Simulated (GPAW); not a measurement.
# Te K ELNES/XANES of TiTe2 (P-3m1) from DFT, part 2 of 3

What does one-electron theory with a core hole give for the Te K edge of TiTe2 (P-3m1)?

GPAW 26.7.0; X-ray absorption from dipole matrix elements to empty bands, plane-wave PAW PBE.

So far. Step 2 (The field without a hole): The mesh shows no gap, so the system is treated as a metal and the core electron is put at the Fermi level (neutral cell). Step 3 (Spectrum without a core hole, Te atom 1): Main maxima below 28 eV (height): 11.8 eV (1.14). A K edge sees empty p states on the absorber.

**5. Spectrum with XCH, Te atom 1**

The holes are 6.5 Å apart. In GPAW the data set carries the hole's charge, so charge=0 means a charged cell and charge=-1 a neutral one. The excited electron is kept in the cell, where it fills the lowest empty states and screens the hole. After the field has converged, empty bands are computed with the density fixed and the dipole matrix elements are summed.

xas.py

```python
import numpy as np
from ase import Atoms
from ase.parallel import parprint, paropen
from gpaw import GPAW, PW, FermiDirac, Mixer, MixerDif, setup_paths
from gpaw.test import gen
setup_paths.insert(0, '.')
gen('Te', name='fch1s', xcname='PBE', corehole=(1, 0, 1), write_xml=True)
from gpaw.mpi import world
world.barrier()

atoms = Atoms('Te6Ti3',
    cell=[[0, 0, 6.498],
     [-5.6655, 3.27097795, 0],
     [-5.6655, -3.27097795, 0]],
    scaled_positions=[[0.7372, 0.33333333, 0.66666667],
     [0.7372, 0.66666667, 0],
     [0.7372, 0, 0.33333333],
     [0.2628, 0, 0.66666667],
     [0.2628, 0.33333333, 0],
     [0.2628, 0.66666667, 0.33333333],
     [0, 0, 0],
     [0, 0.33333333, 0.33333333],
     [0, 0.66666667, 0.66666667]],
    pbc=True)
atoms.calc = calc = GPAW(legacy_gpaw=True, mode=PW(430, force_complex_dtype=True), xc='PBE', setups={0: 'fch1s'},
    kpts={'size': (4, 4, 4), 'gamma': True}, occupations=FermiDirac(0.1),
    charge=-1, mixer=Mixer(0.1, 5, 50), maxiter=150,
    convergence={'density': 0.0001, 'eigenstates': 1e-6}, txt='scf.txt')
energy = atoms.get_potential_energy() + calc.get_reference_energy()
ef = calc.get_fermi_level()
out = dict(energy=energy, fermi=ef, forces=atoms.get_forces().tolist())
parprint(f'all-electron energy {energy:.4f} eV, Fermi level {ef:.4f} eV')
ev = np.array([[calc.get_eigenvalues(k, s) for k in range(len(calc.get_ibz_k_points()))] for s in range(calc.get_number_of_spins())])
out['homo'], out['lumo'], out['counts'] = ev[ev < ef].max(), ev[ev > ef].min(), sorted(set((ev < ef).sum((0, 2)).tolist()))
out['filled'] = (ev[:, 0] < ef).sum(1).tolist()

from ase.units import Ha
from gpaw.xas import dipole_matrix_elements
nb = int(calc.get_number_of_electrons() / 2) + 161
top, nb = nb, nb + 8 + nb // 12
nscf = calc.fixed_density(kpts={'size': (4, 4, 4), 'gamma': True}, nbands=nb,
    convergence={'bands': top, 'eigenstates': 5e-3}, maxiter=60, txt='nscf.txt')
cell = atoms.cell.array
ops = [cell.T @ U.T @ np.linalg.inv(cell.T) for U in nscf.wfs.kd.symmetry.op_scc]
E = np.arange(-6, 34, 0.1)
fwhm = np.interp(E, [4, 25], [9.89, 9.89])
Y, X, zero, highest = 0, 0, 1e9, 1e9
for spin in range(nscf.get_number_of_spins()):
    wfs = nscf.wfs
    mine = wfs.bd.get_slice()  # this rank's bands
    A = dipole_matrix_elements(wfs.setups[0])
    eps = np.zeros((wfs.kd.nibzkpts, nb))
    d = np.zeros((3, A.shape[1], wfs.kd.nibzkpts, nb), complex)
    for kpt in wfs.kpt_u:
        if kpt.s == spin and 0 in kpt.P_ani:
            eps[kpt.k, mine] = kpt.eps_n * Ha
            d[:, :, kpt.k, mine] = (kpt.weight * wfs.nspins / 2) ** 0.5 * np.inner(A, kpt.P_ani[0])
    world.sum(eps)
    world.sum(d)
    T = np.einsum('amkn,bmkn->abkn', d, d.conj()).real
    T = sum(np.einsum('ai,ijkn,bj->abkn', R, T, R) for R in ops) / len(ops)
    empty = eps > ef
    zero, highest = min(zero, eps[empty].min()), min(highest, eps[:, top - 1].min())
    lines = [(eps, T, empty)] if spin == 0 else lines + [(eps, T, empty)]
for eps, T, empty in lines:
    f = np.einsum('aakn->akn', T).reshape(3, -1)
    x = eps.ravel() - zero
    w = np.interp(x, E, fwhm) / 2.35482
    g = np.exp(-0.5 * ((E[:, None] - x) / w) ** 2) / (w * (2 * np.pi) ** 0.5)
    Y = Y + (f * empty.ravel()) @ g.T
    X = X + (f * ~empty.ravel()) @ g.T
out.update(E=E.round(2).tolist(), xas=Y.tolist(), xes=X.tolist(), zero=zero, valid=highest - zero, nk=len(eps), nb=nb)
for i in range(0, len(E), 10):
    parprint(f'{E[i]:7.2f}', *(f'{v:10.3e}' for v in Y[:, i]))
import json
with paropen('out.json', 'w') as f:
    json.dump(out, f)
```

Launch:

```bash
OMP_NUM_THREADS=1 mpirun -n 4 gpaw python xas.py
```

Numbers of over 12 decimals in the logs are rounded to 6 here.

What it wrote:

```text
Input parameters:
  charge: -1
  convergence: {density: 0.0001,
                eigenstates: 1e-06}
  kpts: {gamma: True,
         size: (4, 4, 4)}
  maxiter: 150
  mixer: {backend: pulay,
          beta: 0.1,
          method: separate,
          nmaxold: 5,
          weight: 50}
  mode: {ecut: 430.0,
         force_complex_dtype: True,
         name: pw}
  occupations: {fixmagmom: False,
                name: fermi-dirac,
                width: 0.1}
  setups: {0: fch1s}
  xc: PBE

Initialize ...

[... PAW data sets ...]

Reference energy: -1146494.131059  # eV

Spin-paired calculation

[... convergence settings ...]
Symmetries present (total): 2
  [... symmetry matrices ...]

64 k-points: 4 x 4 x 4 Monkhorst-Pack grid + [1/8,1/8,1/8]
24 k-points in the irreducible part of the Brillouin zone
       k-points in crystal coordinates                weights
   0:     0.00000000    0.00000000    0.00000000          1/64
   1:     0.00000000    0.25000000   -0.25000000          2/64
   2:     0.00000000    0.25000000    0.00000000          4/64
   3:     0.00000000    0.25000000    0.25000000          2/64
   4:     0.00000000    0.50000000    0.00000000          2/64
   5:     0.00000000    0.50000000    0.25000000          4/64
   6:     0.00000000    0.50000000    0.50000000          1/64
   7:     0.25000000   -0.25000000    0.25000000          2/64
   8:     0.25000000    0.00000000    0.00000000          2/64
   9:     0.25000000    0.00000000    0.25000000          4/64
          ...
  23:     0.50000000    0.50000000    0.50000000          1/64

Wave functions: Plane wave expansion
  Cutoff energy: 430.000 eV
  Number of coefficients (min, max): 4840, 4893
  Pulay-stress correction: 0.000000 eV/Ang^3 (de/decut=0.000000)
  Using FFTW library
  Wavefunction extrapolation:
    Improved wavefunction reuse through dual PAW basis

Occupation numbers: Fermi-Dirac:
  width: 0.1000  # eV

Eigensolver
   Davidson(niter=2)

Densities:
  Coarse grid: 32*32*32 grid
  Fine grid: 64*64*64 grid
  Total Charge: 0.000000

Density mixing:
  Method: separate
  Backend: pulay
  Linear mixing parameter: 0.1
  old densities: 5
  Width of damping distribution: 1.1
  Damping of long wavelength oscillations: 50

[... Hamiltonian set-up ...]
Number of atoms: 9
Number of atomic orbitals: 63
Number of bands in calculation: 48
Number of valence electrons: 73
Bands to converge: occupied

... initialized

Initializing position-dependent things.

Density initialized from atomic densities
Creating initial wave functions:
  48 bands from LCAO basis set

                   Te

            Te       Te

              Te       Te

                Te
        Ti        Ti       Ti

Atomic positions and initial magnetic moments

Positions:
   0 Te    -5.665500   -1.090326    4.790326    ( 0.0000,  0.0000,  0.0000)
   1 Te    -3.777000    2.180652    4.790326    ( 0.0000,  0.0000,  0.0000)
   2 Te    -1.888500   -1.090326    4.790326    ( 0.0000,  0.0000,  0.0000)
   3 Te    -3.777000   -2.180652    1.707674    ( 0.0000,  0.0000,  0.0000)
   4 Te    -1.888500    1.090326    1.707674    ( 0.0000,  0.0000,  0.0000)
   5 Te    -5.665500    1.090326    1.707674    ( 0.0000,  0.0000,  0.0000)
   6 Ti     0.000000    0.000000    0.000000    ( 0.0000,  0.0000,  0.0000)
   7 Ti    -3.777000   -0.000000    0.000000    ( 0.0000,  0.0000,  0.0000)
   8 Ti    -7.554000    0.000000    0.000000    ( 0.0000,  0.0000,  0.0000)

Unit cell:
           periodic     x           y           z      points  spacing
  1. axis:    yes    0.000000    0.000000    6.498000    32     0.2031
  2. axis:    yes   -5.665500    3.270978    0.000000    32     0.1770
  3. axis:    yes   -5.665500   -3.270978    0.000000    32     0.1770

  Lengths:   6.498000   6.541956   6.541956
  Angles:   60.000000  90.000000  90.000000

Effective grid spacing dv^(1/3) = 0.1944

iter:   1   -56.579104
iter:   2   -55.898116   -1.27  -1.20
iter:   3   -54.907818   -1.07  -1.25
iter:   4   -54.931357   -2.53  -1.51
iter:   5   -54.885098   -2.66  -1.53
iter:   6   -54.922073   -2.04  -1.77
iter:   7   -54.894282   -2.20  -2.14
iter:   8   -54.885313   -2.53  -2.29
iter:   9   -54.876020c  -3.63  -2.46
iter:  10   -54.875098c  -3.63  -2.82
iter:  11   -54.874972c  -4.65  -3.10
iter:  12   -54.874929c  -5.25  -3.35
iter:  13   -54.874918c  -5.71  -3.57
iter:  14   -54.874918c  -6.18c -3.63
iter:  15   -54.874906c  -6.39c -3.66
iter:  16   -54.874897c  -6.78c -3.95
iter:  17   -54.874892c  -6.61c -4.14c

Converged after 17 iterations.

Dipole moment: (-0.000000, -0.142429, 0.231635) |e|*Ang

Energy contributions relative to reference atoms: (reference = -1146494.131059)

Kinetic:        +94.435741
Potential:      -95.986554
External:        +0.000000
XC:             -53.790448
Entropy (-ST):   -0.198677
Local:           +0.565707
SIC:             +0.000000
--------------------------
Free energy:    -54.974231
Extrapolated:   -54.874892

Showing only first 2 kpts
 Kpt  Band  Eigenvalues  Occupancy
  0    34      7.14493    0.18623
  0    35      7.15118    0.17594
  0    36      7.15118    0.17593
  0    37      7.43631    0.01108

  1    34      5.97119    1.99984
  1    35      5.99628    1.99980
  1    36      6.89438    1.11415
[...]
Fermi level: 6.91731

No gap
No difference between direct/indirect transitions

Forces in eV/Ang:
  0 Te    0.00000    0.00005   -0.30854
  1 Te    0.00002   -0.00000   -0.04581
  2 Te   -0.00002   -0.00000   -0.04581
  3 Te    0.07171   -0.04138   -0.07214
  4 Te   -0.07171   -0.04138   -0.07214
  5 Te    0.00000    0.08272   -0.07208
  6 Ti    0.00000   -0.42408    0.20564
  7 Ti    0.36736    0.21208    0.20564
  8 Ti   -0.36736    0.21208    0.20564
Scalar-relativistic atomic PBE calculation for Te (Tellurium, Z=52)
Core hole in 1s state (1s occupation: 1.0)
750 radial gridpoints.
|------------------------------------------------|
|------------------------------------------------|
[... the atom generator's iteration count ...]

Energy contributions:
-------------------------
Kinetic:    +5837.300854
XC:          -157.825395
Potential: -11297.295547
-------------------------
Total:      -5617.820089

state      eigenvalue         ekin         rmax
-----------------------------------------------
1s^1.0 : -1186.592786  1496.476856        0.018
2s^2.0 :  -185.199412   318.833754        0.100
2p^6.0 :  -168.155525   303.034527        0.080
3s^2.0 :   -37.696878    93.121434        0.288
3p^6.0 :   -31.889897    86.890351        0.280
3d^10.0:   -22.675085    79.763418        0.232
4s^2.0 :    -6.895748    26.345077        0.685
4p^6.0 :    -5.034984    22.890747        0.716
4d^10.0:    -2.209861    16.808328        0.777
5s^2.0 :    -0.953543     4.579225        1.703
5p^4.0 :    -0.564984     3.113453        1.982
-----------------------------------------------
(units: Bohr and Hartree)

Generating PAW setup
Kinetic energy of the core from tauc = 5976.270196
Cutoffs:
rc(s)=2.230
rc(p)=2.260
rc(d)=2.340
rc(vbar)=2.160
rc(comp)=2.160
rc(nct)=2.340

Kinetic energy of the core states: 5815.688593
Charge: 1.0
Core electrons: 45.0
Valence electrons: 6.0
Pseudo-core charge: 1.294972
Shape function alpha=2.143
Pseudo-electron charge 8.213287
state    eigenvalue         norm
--------------------------------
5s(2) :    -0.953543     1.327979
*s    :     0.046457
5p(4) :    -0.564984     1.065589
*p    :     0.435016
*d    :     0.000000
--------------------------------

Diagonalizing with gridspacing h=0.050

state   all-electron     PAW
-------------------------------
5s:      -0.953543    -0.958612
5p:      -0.564984    -0.567648
*d:                   -0.148396
*f:                   -0.023744
-------------------------------
all-electron energy -1146549.0060 eV, Fermi level 6.9173 eV
[...]
31.00  1.331e-08  1.332e-08  1.270e-08
  32.00  1.292e-08  1.293e-08  1.233e-08
  33.00  1.234e-08  1.236e-08  1.185e-08
```

It took 1.7 min on 4 MPI ranks of Intel Xeon Platinum 8559C (Emerald Rapids), shared host; peak memory 0.47 GiB.

The Te K spectrum, Te atom 1, excited-electron core hole (neutral cell) (energy from the lowest empty level; intensity scaled to a mean of 1 over the first 20 eV; polarised curves are means over the symmetry-equivalent atoms):

| E (eV) | isotropic | ε ⊥ c | ε ∥ c |
| --- | --- | --- | --- |
| -2.00 | 0.35 | 0.38 | 0.31 |
| -1.25 | 0.42 | 0.45 | 0.38 |
| -0.50 | 0.49 | 0.51 | 0.45 |
| 0.25 | 0.56 | 0.58 | 0.52 |
| 1.00 | 0.63 | 0.65 | 0.60 |
| 1.75 | 0.70 | 0.71 | 0.67 |
| 2.50 | 0.76 | 0.77 | 0.75 |
| 3.25 | 0.82 | 0.82 | 0.82 |
| 4.00 | 0.88 | 0.87 | 0.88 |
| 4.75 | 0.93 | 0.92 | 0.94 |
| 5.50 | 0.97 | 0.97 | 0.99 |
| 6.25 | 1.02 | 1.01 | 1.04 |
| 7.00 | 1.06 | 1.05 | 1.07 |
| 7.75 | 1.09 | 1.08 | 1.10 |
| 8.50 | 1.12 | 1.11 | 1.13 |
| 9.25 | 1.14 | 1.14 | 1.14 |
| 10.00 | 1.16 | 1.16 | 1.15 |
| 10.75 | 1.16 | 1.17 | 1.15 |
| 11.50 | 1.16 | 1.17 | 1.15 |
| 12.25 | 1.16 | 1.17 | 1.14 |
| 13.00 | 1.14 | 1.15 | 1.12 |
| 13.75 | 1.12 | 1.13 | 1.10 |
| 14.50 | 1.10 | 1.11 | 1.08 |
| 15.25 | 1.08 | 1.09 | 1.06 |
| 16.00 | 1.05 | 1.06 | 1.04 |
| 16.75 | 1.03 | 1.04 | 1.02 |
| 17.50 | 1.02 | 1.02 | 1.01 |
| 18.25 | 1.00 | 1.00 | 1.01 |
| 19.00 | 1.00 | 0.99 | 1.01 |
| 19.75 | 1.00 | 0.99 | 1.02 |
| 20.50 | 1.01 | 0.99 | 1.03 |
| 21.25 | 1.02 | 1.00 | 1.05 |
| 22.00 | 1.03 | 1.01 | 1.07 |
| 22.75 | 1.05 | 1.03 | 1.10 |
| 23.50 | 1.07 | 1.05 | 1.12 |
| 24.25 | 1.10 | 1.07 | 1.14 |
| 25.00 | 1.12 | 1.10 | 1.15 |
| 25.75 | 1.14 | 1.12 | 1.16 |
| 26.50 | 1.16 | 1.15 | 1.17 |
| 27.25 | 1.17 | 1.17 | 1.17 |
| 28.00 | 1.18 | 1.18 | 1.17 |
| 28.75 | 1.18 | 1.19 | 1.17 |
| 29.50 | 1.18 | 1.19 | 1.15 |
| 30.25 | 1.17 | 1.19 | 1.14 |
| 31.00 | 1.16 | 1.17 | 1.12 |
| 31.75 | 1.13 | 1.15 | 1.10 |

Main maxima below 27 eV (height): 11.2 eV (1.16). 

**6. Cell without a hole, the energy reference**

The cell and mesh change for the next run, so it gets a reference energy of its own.

scf.py

```python
import numpy as np
from ase import Atoms
from ase.parallel import parprint, paropen
from gpaw import GPAW, PW, FermiDirac, Mixer, MixerDif, setup_paths
from gpaw.test import gen
setup_paths.insert(0, '.')
gen('Te', name='nch1s', xcname='PBE', corehole=(1, 0, 0), write_xml=True)
from gpaw.mpi import world
world.barrier()

atoms = Atoms('Te2Ti',
    cell=[[3.777, 0, 0],
     [-1.8885, 3.27097795, 0],
     [0, 0, 6.498]],
    scaled_positions=[[0.33333333, 0.66666667, 0.7372],
     [0.66666667, 0.33333333, 0.2628],
     [0, 0, 0]],
    pbc=True)
atoms.calc = calc = GPAW(legacy_gpaw=True, mode=PW(430, force_complex_dtype=True), xc='PBE', setups={0: 'nch1s'},
    kpts={'size': (7, 7, 4), 'gamma': True}, occupations=FermiDirac(0.1),
    charge=0, mixer=Mixer(0.1, 5, 50), maxiter=150,
    convergence={'density': 0.0001, 'eigenstates': 1e-6}, txt='scf.txt')
energy = atoms.get_potential_energy() + calc.get_reference_energy()
ef = calc.get_fermi_level()
out = dict(energy=energy, fermi=ef, forces=atoms.get_forces().tolist())
parprint(f'all-electron energy {energy:.4f} eV, Fermi level {ef:.4f} eV')
ev = np.array([[calc.get_eigenvalues(k, s) for k in range(len(calc.get_ibz_k_points()))] for s in range(calc.get_number_of_spins())])
out['homo'], out['lumo'], out['counts'] = ev[ev < ef].max(), ev[ev > ef].min(), sorted(set((ev < ef).sum((0, 2)).tolist()))
out['filled'] = (ev[:, 0] < ef).sum(1).tolist()
import json
with paropen('out.json', 'w') as f:
    json.dump(out, f)
```

Launch:

```bash
OMP_NUM_THREADS=1 mpirun -n 4 gpaw python scf.py
```

What it wrote:

```text
Input parameters:
  convergence: {density: 0.0001,
                eigenstates: 1e-06}
  kpts: {gamma: True,
         size: (7, 7, 4)}
  maxiter: 150
  mixer: {backend: pulay,
          beta: 0.1,
          method: separate,
          nmaxold: 5,
          weight: 50}
  mode: {ecut: 430.0,
         force_complex_dtype: True,
         name: pw}
  occupations: {fixmagmom: False,
                name: fermi-dirac,
[...]
5s(2) :    -0.554494     1.250797
*s    :     0.445506
5p(4) :    -0.218855     1.042763
*p    :     0.781145
*d    :     0.000000
--------------------------------

Diagonalizing with gridspacing h=0.050

state   all-electron     PAW
-------------------------------
5s:      -0.554494    -0.557554
5p:      -0.218855    -0.220050
*d:                    0.032254
*f:                    0.070321
-------------------------------
all-electron energy -392820.5157 eV, Fermi level 6.6363 eV
[key lines of the parts left out:]
Converged after 13 iterations.
Dipole moment: (-0.000000, 0.000000, 0.000000) |e|*Ang
Free energy:    -15.155382
Fermi level: 6.63630
```

The job ended after 6.4 s (4 MPI ranks; peak memory 0.18 GiB; 24 s of CPU time).

**7. Spectrum with XCH, Te atom 1**

A smaller cell brings the holes closer; here they are 3.8 Å apart.

Changed against the first core-hole run: supercell atoms from 9 to 3; the field's mesh follows (4×4×4 to 7×7×4).

xas.py: that of step 5 with these lines changed.

```diff
@@ -10,18 +10,12 @@
 
-atoms = Atoms('Te6Ti3',
-    cell=[[0, 0, 6.498],
-     [-5.6655, 3.27097795, 0],
-     [-5.6655, -3.27097795, 0]],
-    scaled_positions=[[0.7372, 0.33333333, 0.66666667],
-     [0.7372, 0.66666667, 0],
-     [0.7372, 0, 0.33333333],
-     [0.2628, 0, 0.66666667],
-     [0.2628, 0.33333333, 0],
-     [0.2628, 0.66666667, 0.33333333],
-     [0, 0, 0],
-     [0, 0.33333333, 0.33333333],
-     [0, 0.66666667, 0.66666667]],
+atoms = Atoms('Te2Ti',
+    cell=[[3.777, 0, 0],
+     [-1.8885, 3.27097795, 0],
+     [0, 0, 6.498]],
+    scaled_positions=[[0.33333333, 0.66666667, 0.7372],
+     [0.66666667, 0.33333333, 0.2628],
+     [0, 0, 0]],
     pbc=True)
 atoms.calc = calc = GPAW(legacy_gpaw=True, mode=PW(430, force_complex_dtype=True), xc='PBE', setups={0: 'fch1s'},
-    kpts={'size': (4, 4, 4), 'gamma': True}, occupations=FermiDirac(0.1),
+    kpts={'size': (7, 7, 4), 'gamma': True}, occupations=FermiDirac(0.1),
     charge=-1, mixer=Mixer(0.1, 5, 50), maxiter=150,
@@ -38,5 +32,5 @@
 from gpaw.xas import dipole_matrix_elements
-nb = int(calc.get_number_of_electrons() / 2) + 161
+nb = int(calc.get_number_of_electrons() / 2) + 56
 top, nb = nb, nb + 8 + nb // 12
-nscf = calc.fixed_density(kpts={'size': (4, 4, 4), 'gamma': True}, nbands=nb,
+nscf = calc.fixed_density(kpts={'size': (7, 7, 4), 'gamma': True}, nbands=nb,
     convergence={'bands': top, 'eigenstates': 5e-3}, maxiter=60, txt='nscf.txt')
```

Launch:

```bash
OMP_NUM_THREADS=1 mpirun -n 4 gpaw python xas.py
```

What it wrote:

```text
Input parameters:
  charge: -1
  convergence: {density: 0.0001,
                eigenstates: 1e-06}
  kpts: {gamma: True,
         size: (7, 7, 4)}
  maxiter: 150
  mixer: {backend: pulay,
          beta: 0.1,
          method: separate,
          nmaxold: 5,
          weight: 50}
  mode: {ecut: 430.0,
         force_complex_dtype: True,
         name: pw}
  occupations: {fixmagmom: False,
[...]
*p    :     0.435016
*d    :     0.000000
--------------------------------

Diagonalizing with gridspacing h=0.050

state   all-electron     PAW
-------------------------------
5s:      -0.953543    -0.958612
5p:      -0.564984    -0.567648
*d:                   -0.148396
*f:                   -0.023744
-------------------------------
all-electron energy -360907.9350 eV, Fermi level 7.3311 eV
[...]
32.00  1.301e-08  1.301e-08  1.275e-08
  33.00  1.238e-08  1.238e-08  1.251e-08
[key lines of the parts left out:]
Converged after 19 iterations.
Dipole moment: (-0.080769, 0.046632, 0.254968) |e|*Ang
Free energy:    -24.609822
Fermi level: 7.33109
```

Run time: 14 s. Hardware: 4 MPI ranks; peak memory 0.23 GiB.

These settings depart from the first run's and aren't meant as converged.

Against the first run the r.m.s. difference is 3 %. The highest intensity below 24 eV goes from 11.2 eV (1.16) to 10.2 eV (1.18).

| E (eV) | first run | this run |
| --- | --- | --- |
| -2.0 | 0.35 | 0.33 |
| -0.5 | 0.49 | 0.47 |
| 1.0 | 0.63 | 0.61 |
| 2.5 | 0.76 | 0.76 |
| 4.0 | 0.88 | 0.89 |
| 5.5 | 0.97 | 1.00 |
| 7.0 | 1.06 | 1.09 |
| 8.5 | 1.12 | 1.15 |
| 10.0 | 1.16 | 1.18 |
| 11.5 | 1.16 | 1.17 |
| 13.0 | 1.14 | 1.13 |
| 14.5 | 1.10 | 1.07 |
| 16.0 | 1.05 | 1.02 |
| 17.5 | 1.02 | 0.99 |
| 19.0 | 1.00 | 0.98 |
| 20.5 | 1.01 | 1.01 |
| 22.0 | 1.03 | 1.05 |
| 23.5 | 1.07 | 1.11 |
| 25.0 | 1.12 | 1.17 |
| 26.5 | 1.16 | 1.22 |
| 28.0 | 1.18 | 1.23 |
| 29.5 | 1.18 | 1.22 |
| 31.0 | 1.16 | 1.18 |

[end of part 2 of 3]

[Banner, clock and machine lines of the logs are left out without a mark of their own.]

[Logs are printed without paths, hosts, clocks, repeated set-up lines and the standing remarks that a program may print on its own settings, such as how far it seeks lower states.]

[Hosts, paths, dates, database ids (printed as entryN), source tags and the programs' standing remarks are cut or masked in the printed files.]

[Lists of maxima count a maximum above −3 eV only where it reaches 4 % of the highest in the window and stands out from its surroundings by 2 % of it (1.5 % where it reaches 55 %); shoulders and weaker maxima are passed over, and of the rest the first, up to two pre-edge ones and the few strongest are named.]
